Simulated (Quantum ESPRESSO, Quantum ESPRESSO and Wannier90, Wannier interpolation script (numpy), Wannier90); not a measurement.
**1T WS2 monolayer: intrinsic spin Hall effect**

Wanted: a Wannier model of 1T WS2 monolayer with spin–orbit coupling and its spin Hall conductivity.

Method: PBE, plane waves, spinors with spin–orbit coupling; Wannier interpolation, in Quantum ESPRESSO and Wannier90.

### 1. Set-up

The cell holds 3 atoms: 1 W and 2 S. Its edges and angles: a = 3.663 Å, b = 3.663 Å, c = 16.080 Å, α = 90.0°, β = 90.0°, γ = 120.0°. own sheet built from covalent radii, 13 A of vacuum; start for a relaxation. Vacuum lies along c.

Structure file:

```cif
data_structure
_symmetry_space_group_name_H-M 'P 1'
_symmetry_Int_Tables_number 1
_cell_length_a 3.6632
_cell_length_b 3.6632
_cell_length_c 16.0800
_cell_angle_alpha 90.000
_cell_angle_beta 90.000
_cell_angle_gamma 120.000
_cell_volume 186.87
loop_
_atom_site_label
_atom_site_type_symbol
_atom_site_fract_x
_atom_site_fract_y
_atom_site_fract_z
_atom_site_occupancy
W1 W 0.00000 0.00000 0.50000 1
S2 S 0.33333 0.66667 0.59581 1
S3 S 0.66667 0.33333 0.40419 1
```

 

### 2. Coarse relaxation

The built sheet is only a guess, so atoms and in-plane cell are relaxed first, cheaply: no spin–orbit coupling and a coarse mesh. The height of the cell is held.

The input, relax.in:

```
&control
  calculation = 'vc-relax', prefix = 'w', outdir = './tmp', pseudo_dir = './pseudo', forc_conv_thr = 2e-03, etot_conv_thr = 1e-5, nstep = 45
/
&system
  ibrav = 0, nat = 3, ntyp = 2
  ecutwfc = 67
  occupations = 'smearing', smearing = 'fd', degauss = 0.003675
/
&electrons
  conv_thr = 1e-09, mixing_beta = 0.4, electron_maxstep = 100
/
&ions
/
&cell
  cell_dofree = '2Dxy', press_conv_thr = 2.0
/
CELL_PARAMETERS angstrom
 3.6632400000 0.0000000000 0.0000000000
 -1.8316200000 3.1724590000 0.0000000000
 0.0000000000 0.0000000000 16.0800000000
ATOMIC_SPECIES
 W 1.0 W.upf
 S 1.0 S.upf
ATOMIC_POSITIONS crystal
 W 0.0000000000 0.0000000000 0.5000000000
 S 0.3333333300 0.6666666700 0.5958092300
 S 0.6666666700 0.3333333300 0.4041907700
K_POINTS automatic
 5 5 1 0 0 0
```

Launch:

```sh
> OMP_NUM_THREADS=1 mpirun -n 4 pw.x -nk 4 -in relax.in > relax.out
```

The program printed:

```text
[excerpt: banner, timings and solver notes left out]
Program PWSCF v.7.5 starts
     bravais-lattice index     =            0
     lattice parameter (alat)  =       6.9225  a.u.
     unit-cell volume          =    1261.0841 (a.u.)^3
     number of atoms/cell      =            3
     number of atomic types    =            2
     number of electrons       =        26.00
     number of Kohn-Sham states=           17
[...]
Called by electrons:
     Called by c_bands:
     Called by *egterg:
     Called by h_psi:
                                        0.00s GPU  (    1003 calls)
     General routines
     Parallel routines
=------------------------------------------------------------------------------=
   JOB DONE.
=------------------------------------------------------------------------------=
=------------------------------------------------------------------------------=
   JOB DONE.
=------------------------------------------------------------------------------=
[key lines of the parts left out:]
!    total energy              =    -195.96731630 Ry
the Fermi energy is     0.9492 ev
convergence has been achieved in  14 iterations
```

Run time: 86 s. Hardware: 4 MPI ranks of Arm Neoverse V2, shared host; 5.7 min of CPU time.

Over 11 geometries the lattice constant goes from 3.663 to 3.242 Å and the thickness between the outer atoms from 3.08 to 3.10 Å; the total force ends at 0.0088 eV/Å.

### 3. Relaxation

A finer mesh and a tighter force limit finish the relaxation; a new start also renews the basis for the changed cell.

The input, relax.in:

```
&control
  calculation = 'vc-relax', prefix = 'w', outdir = './tmp', pseudo_dir = './pseudo', forc_conv_thr = 4e-04, etot_conv_thr = 1e-5, nstep = 45
/
&system
  ibrav = 0, nat = 3, ntyp = 2
  ecutwfc = 67
  occupations = 'smearing', smearing = 'fd', degauss = 0.003675
/
&electrons
  conv_thr = 1e-09, mixing_beta = 0.4, electron_maxstep = 100
/
&ions
/
&cell
  cell_dofree = '2Dxy', press_conv_thr = 0.5
/
CELL_PARAMETERS angstrom
 3.2416768963 0.0000000000 0.0000000000
 -1.6208384482 2.8073745431 0.0000000000
 0.0000000000 0.0000000000 16.0800000000
ATOMIC_SPECIES
 W 1.0 W.upf
 S 1.0 S.upf
ATOMIC_POSITIONS crystal
 W 0.0000000000 0.0000000000 0.5000000000
 S 0.3333333333 0.6666666667 0.5964625728
 S 0.6666666667 0.3333333333 0.4035374272
K_POINTS automatic
 8 8 1 0 0 0
```

The program printed:

```text
[excerpt: banner, timings and solver notes left out]
[banner, memory and clock lines left out]
     bravais-lattice index     =            0
     lattice parameter (alat)  =       6.1259  a.u.
     unit-cell volume          =     987.5355 (a.u.)^3
     number of atoms/cell      =            3
     number of atomic types    =            2
     number of electrons       =        26.00
     number of Kohn-Sham states=           17
[...]
total   stress  (Ry/bohr**3)                   (kbar)     P=       -0.06
   0.00000004   0.00000000   0.00000000            0.01        0.00        0.00
   0.00000000   0.00000004   0.00000000            0.00        0.01        0.00
  -0.00000000  -0.00000000  -0.00000135           -0.00       -0.00       -0.20
     XML data file, charge density, pseudopotentials, collected wavefunctions
                                        0.00s GPU  (    1105 calls)
                                        0.00s GPU  (    1105 calls)
[key lines of the parts left out:]
!    total energy              =    -195.96838787 Ry
the Fermi energy is     1.4182 ev
convergence has been achieved in  15 iterations
```

Run time: 61 s. Hardware: 4 MPI ranks.

Over 9 geometries the lattice constant goes from 3.242 to 3.212 Å and the thickness between the outer atoms from 3.10 to 3.15 Å; the total force ends at 0.0025 eV/Å.

### 4. Self-consistent run

Without spin–orbit coupling the spin Hall conductivity of a non-magnetic crystal vanishes, so the run uses two-component states. It also sets the energy scale for the windows of the Wannier step.

The input, scf.in:

```
&control
  calculation = 'scf', prefix = 'w', outdir = './tmp', pseudo_dir = './pseudo'
/
&system
  ibrav = 0, nat = 3, ntyp = 2
  ecutwfc = 63
  occupations = 'smearing', smearing = 'fd', degauss = 0.003675
  nbnd = 39
  noncolin = .true., lspinorb = .true.
/
&electrons
  conv_thr = 1e-09, mixing_beta = 0.7, mixing_mode = 'local-TF', electron_maxstep = 100
/
CELL_PARAMETERS angstrom
 3.21180555 0.00000000 0.00000000
 -1.60590278 2.78150520 0.00000000
 0.00000000 0.00000000 16.08000000
ATOMIC_SPECIES
 W 1.0 W.upf
 S 1.0 S.upf
ATOMIC_POSITIONS crystal
 W -0.00000000 -0.00000000 0.50000000
 S 0.33333333 0.66666667 0.59802339
 S 0.66666667 0.33333333 0.40197661
K_POINTS automatic
 8 8 1 0 0 0
```

Launch:

```sh
> OMP_NUM_THREADS=1 mpirun -n 4 pw.x -nk 4 -in scf.in > scf.out
```

The program printed:

```text
[excerpt: banner, timings and solver notes left out]
[banner, memory and clock lines left out]
     bravais-lattice index     =            0
     lattice parameter (alat)  =       6.0694  a.u.
     unit-cell volume          =     969.4195 (a.u.)^3
     number of atoms/cell      =            3
     number of atomic types    =            2
     number of electrons       =        26.00
     number of Kohn-Sham states=           39
     kinetic-energy cutoff     =      63.0000  Ry
     charge density cutoff     =     252.0000  Ry
     scf convergence threshold =      1.0E-09
     mixing beta               =       0.7000
     number of iterations used =            8  local-TF  mixing
     Exchange-correlation= PBE
                           (   1   4   3   4   0   0   0)
     Non magnetic calculation with spin-orbit
     celldm(1)=   6.069433  celldm(2)=   0.000000  celldm(3)=   0.000000
     celldm(4)=   0.000000  celldm(5)=   0.000000  celldm(6)=   0.000000
     crystal axes: (cart. coord. in units of alat)
               a(1) = (   1.000000   0.000000   0.000000 )
               a(2) = (  -0.500000   0.866025   0.000000 )
               a(3) = (   0.000000   0.000000   5.006530 )
     reciprocal axes: (cart. coord. in units 2 pi/alat)
               b(1) = (  1.000000  0.577350 -0.000000 )
               b(2) = (  0.000000  1.154701  0.000000 )
               b(3) = (  0.000000 -0.000000  0.199739 )
     PseudoPot. # 1 for W  read from file:
     ./pseudo/W.upf
     Pseudo is Norm-conserving + core correction, Zval = 14.0
     Generated using ONCVPSP code by D. R. Hamann
     PseudoPot. # 2 for S  read from file:
     ./pseudo/S.upf
     Pseudo is Norm-conserving + core correction, Zval =  6.0
     Generated using ONCVPSP code by D. R. Hamann
     atomic species   valence    mass     pseudopotential
     W                14.00     1.00000     W ( 1.00)
     S                 6.00     1.00000     S ( 1.00)
     12 Sym. Ops., with inversion, found
   Cartesian axes
     site n.     atom                  positions (alat units)
         1        W      tau(   1) = (   0.0000000   0.0000000   2.5032649  )
         2        S      tau(   2) = (  -0.0000000   0.5773503   2.9940219  )
         3        S      tau(   3) = (   0.5000000   0.2886751   2.0125079  )
     number of k points=    10  Fermi-Dirac smearing, width (Ry)=  0.0037
                       cart. coord. in units 2pi/alat
        k(    1) = (   0.0000000   0.0000000   0.0000000), wk =   0.0156250
[... cut ...]
   -12.3011 -12.3011 -11.5152 -11.5152  -6.1576  -6.1576  -4.1522  -4.1522
    -3.7355  -3.7355  -2.9322  -2.9322  -1.8479  -1.8479  -0.7821  -0.7821
    -0.5896  -0.5896   2.9143   2.9143   3.7076   3.7076   5.1860   5.1860
     5.4685   5.4685   5.9192   5.9192   7.0515   7.0515   8.0390
          k = 0.1250 0.2165 0.0000 (  8191 PWs)   bands (ev):
   -73.3943 -73.3943 -44.8026 -44.8026 -35.0767 -35.0767 -34.9932 -34.9932
   -13.3112 -13.3112 -12.3738 -12.3738  -4.7894  -4.7894  -4.1161  -4.1161
    -2.8999  -2.8999  -2.0698  -2.0698  -1.7484  -1.7484  -0.8000  -0.8000
     0.5375   0.5375   1.5484   1.5484   2.3084   2.3084   4.2631   4.2631
     4.4648   4.4648   6.5875   6.5878   6.9988   6.9988   8.0023
          k = 0.1250 0.3608 0.0000 (  8197 PWs)   bands (ev):
   -73.3890 -73.3890 -44.8233 -44.8233 -35.1665 -35.1665 -34.9979 -34.9979
   -12.5650 -12.5650 -12.1465 -12.1465  -4.6751  -4.6751  -4.2647  -4.2647
    -3.7265  -3.7265  -2.8469  -2.8469  -2.0255  -2.0255  -1.3544  -1.3544
     0.5109   0.5109   1.7364   1.7364   3.1068   3.1068   4.0853   4.0853
     5.4069   5.4069   7.5486   7.5486   7.6486   7.6490   8.1229
          k = 0.1250 0.5052 0.0000 (  8177 PWs)   bands (ev):
   -73.3853 -73.3853 -44.8380 -44.8380 -35.2291 -35.2291 -35.0008 -35.0008
   -12.2050 -12.2050 -11.6504 -11.6504  -5.7283  -5.7283  -4.3451  -4.3451
    -3.4622  -3.4622  -3.0403  -3.0403  -2.1569  -2.1569  -1.8324  -1.8324
     0.3874   0.3874   2.5208   2.5208   3.4768   3.4768   4.4579   4.4579
     5.7611   5.7611   6.9694   6.9694   7.2412   7.2412   9.0226
          k = 0.2500 0.4330 0.0000 (  8196 PWs)   bands (ev):
   -73.3853 -73.3853 -44.8379 -44.8379 -35.2171 -35.2171 -35.0139 -35.0139
   -12.0034 -12.0034 -11.8886 -11.8886  -5.0374  -5.0374  -4.5191  -4.5191
    -3.3260  -3.3260  -3.1805  -3.1805  -3.0025  -3.0025  -1.9427  -1.9427
     1.3476   1.3476   1.6022   1.6022   3.4368   3.4368   3.9371   3.9371
     6.0161   6.0161   7.4841   7.4841   8.3009   8.3011   8.5981
          k = 0.2500 0.5774 0.0000 (  8176 PWs)   bands (ev):
   -73.3838 -73.3838 -44.8439 -44.8439 -35.2367 -35.2367 -35.0218 -35.0218
   -11.8923 -11.8923 -11.6138 -11.6138  -5.2511  -5.2511  -4.4981  -4.4981
    -3.8774  -3.8774  -3.0009  -3.0009  -2.9312  -2.9312  -2.2738  -2.2738
     1.3053   1.3053   2.3596   2.3596   2.7625   2.7625   4.5052   4.5052
     5.5462   5.5462   7.2281   7.2281   8.3867   8.3867   9.6149
     the Fermi energy is     1.3883 ev
!    total energy              =    -196.25936652 Ry
     estimated scf accuracy    <          1.6E-10 Ry
     smearing contrib. (-TS)   =      -0.00109514 Ry
     internal energy E=F+TS    =    -196.25827138 Ry
     The total energy is F=E-TS. E is the sum of the following terms:
     one-electron contribution =    -777.81874034 Ry
     hartree contribution      =     389.39504414 Ry
     xc contribution           =     -45.93366596 Ry
     ewald contribution        =     238.09909078 Ry
     convergence has been achieved in  12 iterations
     XML data file, charge density, pseudopotentials, collected wavefunctions
                                        0.00s GPU  (     259 calls)
                                        0.00s GPU  (     259 calls)
```

Elapsed: 45 s, on 4 MPI ranks; 3 min of CPU time.

This step gave:

- Fermi energy: 1.388 eV

The run, held to time reversal, converged; its Fermi energy lies at 1.39 eV on this program's zero.

### 5. Reference path

A path that lies mostly off the mesh serves as the test of the interpolation.

The input, bands.in:

```
&control
  calculation = 'bands', prefix = 'w', outdir = './tmp', pseudo_dir = './pseudo', verbosity = 'low'
/
&system
  ibrav = 0, nat = 3, ntyp = 2
  ecutwfc = 63
  occupations = 'smearing', smearing = 'fd', degauss = 0.003675
  nbnd = 39
  noncolin = .true., lspinorb = .true.
/
&electrons
  conv_thr = 1e-09, mixing_beta = 0.7, mixing_mode = 'local-TF', electron_maxstep = 100, diago_full_acc = .true.
/
CELL_PARAMETERS angstrom
 3.21180555 0.00000000 0.00000000
 -1.60590278 2.78150520 0.00000000
 0.00000000 0.00000000 16.08000000
ATOMIC_SPECIES
 W 1.0 W.upf
 S 1.0 S.upf
ATOMIC_POSITIONS crystal
 W -0.00000000 -0.00000000 0.50000000
 S 0.33333333 0.66666667 0.59802339
 S 0.66666667 0.33333333 0.40197661
K_POINTS crystal_b
4
 0.00000000 0.00000000 0.00000000 10
 0.50000000 0.00000000 0.00000000 10
 0.33333333 0.33333333 0.00000000 10
 0.00000000 0.00000000 0.00000000 10
```

Launch:

```sh
> OMP_NUM_THREADS=1 mpirun -n 4 pw.x -nk 4 -in bands.in > bands.out
```

The program printed:

```text
[excerpt: banner, timings and solver notes left out]
[banner, memory and clock lines left out]
     bravais-lattice index     =            0
     lattice parameter (alat)  =       6.0694  a.u.
     unit-cell volume          =     969.4195 (a.u.)^3
     number of atoms/cell      =            3
     number of atomic types    =            2
     number of electrons       =        26.00
     number of Kohn-Sham states=           39
     kinetic-energy cutoff     =      63.0000  Ry
     charge density cutoff     =     252.0000  Ry
     Exchange-correlation= PBE
[...]
4.7492   4.7492   5.6823   5.6823   6.0207   6.0207   7.0132
          k = 0.0000 0.0000 0.0000 (  8255 PWs)   bands (ev):
   -73.4003 -73.4003 -44.7797 -44.7797 -34.9958 -34.9958 -34.9657 -34.9657
   -14.0447 -14.0447 -12.5610 -12.5610  -5.6848  -5.6848  -2.8899  -2.8899
    -2.7185  -2.7185  -1.8482  -1.8482   0.3228   0.3228   0.5985   0.5985
     0.7322   0.7322   0.8054   0.8054   0.8615   0.8615   4.7687   4.7687
     4.7874   4.7874   5.5893   5.5893   5.9357   5.9357   6.8944
     XML data file, pseudopotentials, collected wavefunctions
                                        0.00s GPU  (     534 calls)
                                        0.00s GPU  (     534 calls)
```

The job ended after 83 s (4 MPI ranks; 5.5 min of CPU time).

### 6. States on the Wannier mesh

This interface needs every point of a uniform mesh, without symmetry, and many empty states for the outer window.

The input, nscf.in:

```
&control
  calculation = 'nscf', prefix = 'w', outdir = './tmp', pseudo_dir = './pseudo', verbosity = 'low'
/
&system
  ibrav = 0, nat = 3, ntyp = 2
  ecutwfc = 63
  occupations = 'smearing', smearing = 'fd', degauss = 0.003675
  nbnd = 102
  noncolin = .true., lspinorb = .true.
  nosym = .true., noinv = .true.
/
&electrons
  conv_thr = 1e-09, mixing_beta = 0.7, mixing_mode = 'local-TF', electron_maxstep = 100, diago_full_acc = .true.
/
CELL_PARAMETERS angstrom
 3.21180555 0.00000000 0.00000000
 -1.60590278 2.78150520 0.00000000
 0.00000000 0.00000000 16.08000000
ATOMIC_SPECIES
 W 1.0 W.upf
 S 1.0 S.upf
ATOMIC_POSITIONS crystal
 W -0.00000000 -0.00000000 0.50000000
 S 0.33333333 0.66666667 0.59802339
 S 0.66666667 0.33333333 0.40197661
K_POINTS crystal
25
 0.0000000000 0.0000000000 0.0000000000 0.04000000
 0.0000000000 0.2000000000 0.0000000000 0.04000000
 0.0000000000 0.4000000000 0.0000000000 0.04000000
 ... (the rest of the uniform mesh)
```

Launch:

```sh
> OMP_NUM_THREADS=1 mpirun -n 4 pw.x -nk 4 -in nscf.in > nscf.out
```

The program printed:

```text
[excerpt: banner, timings and solver notes left out]
[banner, memory and clock lines left out]
     bravais-lattice index     =            0
     lattice parameter (alat)  =       6.0694  a.u.
     unit-cell volume          =     969.4195 (a.u.)^3
     number of atoms/cell      =            3
     number of atomic types    =            2
     number of electrons       =        26.00
     number of Kohn-Sham states=          102
     kinetic-energy cutoff     =      63.0000  Ry
     charge density cutoff     =     252.0000  Ry
[...]
15.9946  15.9946  16.2132  16.2132  16.6216  16.6216  16.7636  16.7636
    17.0063  17.0063  17.2707  17.2707  17.8346  17.8346  18.4497  18.4497
    19.3256  19.3256  19.5148  19.5148  20.3947  20.3947  20.7188  20.7188
    20.9696  20.9696  21.3834  21.3834  21.5894  21.5894  22.2041  22.2041
    22.3123  22.3123  23.8364  23.8364  23.8750  23.8750
     the Fermi energy is     1.0048 ev
     (compare with:     1.3883 eV, computed in scf)
     XML data file, pseudopotentials, collected wavefunctions
                                        0.00s GPU  (     535 calls)
                                        0.00s GPU  (     535 calls)
```

Run time: 4.6 min. Hardware: 4 MPI ranks.

### 7. Overlaps, projections and spin matrices

Overlaps between neighbouring points give spreads and the position operator; the spin matrices serve the spin current.

The input, pw2wan.in:

```
&inputpp
  outdir = './tmp', prefix = 'w', seedname = 'w'
  write_mmn = .true., write_amn = .true., write_spn = .true., spn_formatted = .true.
/
```

Launch:

```sh
> OMP_NUM_THREADS=1 mpirun -n 4 pw2wannier90.x -in pw2wan.in > pw2wannier90.out
```

The program printed:

```text
[excerpt: banner, timings and solver notes left out]
[banner, memory and clock lines left out]
     Reading nscf_save data
     ./tmp/w.save/
     IMPORTANT: XC functional enforced from input :
     Exchange-correlation= PBE
                           (   1   4   3   4   0   0   0)
     Any further DFT definition will be discarded
     Please, verify this is what you really want
     Reading collected, re-writing distributed wavefunctions
      Spin CASE ( non-collinear )
  Wannier mode is: standalone
  -----------------
  *** Reading nnkp
  -----------------
[...]
0.000000    0.000000    2.503265  2  1  1    1.000000
[... cut ...]
  *** Compute  A projections
  Number of local k points =       25
  AMN calculated
  ---------------
  *** Compute  M
  ---------------
  Number of local k points =       25
  MMN calculated
  ------------------
  *** Compute  Spin
  ------------------
  Number of local k points =       25
  SPIN calculated
  *** Orbital terms are not computed
  *** SHC terms are not computed
  ----------------
  *** Write bands
  ----------------
  *** Plot info is not printed
  *** Parity info is not printed
  ------------
  *** Stop pp
  ------------
     Internal routines:
     Internal routines:
```

The job ended after 26 s (4 MPI ranks).

(Part 1 of 3 ends here.)

[Logs and program files are shortened in this print: banners, set-up blocks, solver, clock and traceback lines can be left out without a mark of their own.]

[Logs are printed without paths, hosts, clocks, repeated set-up lines and the standing remarks that a program may print on its own settings, such as how far it seeks lower states.]

[Hosts, paths, dates, database ids (printed as entryN), source tags and the programs' standing remarks are cut or masked in the printed files.]

[Where a cell is said to come from a database of computed structures, the database is the Materials Project.]

[Lattice constants of own cells that a recipe calls measured were typed without a cited source.]
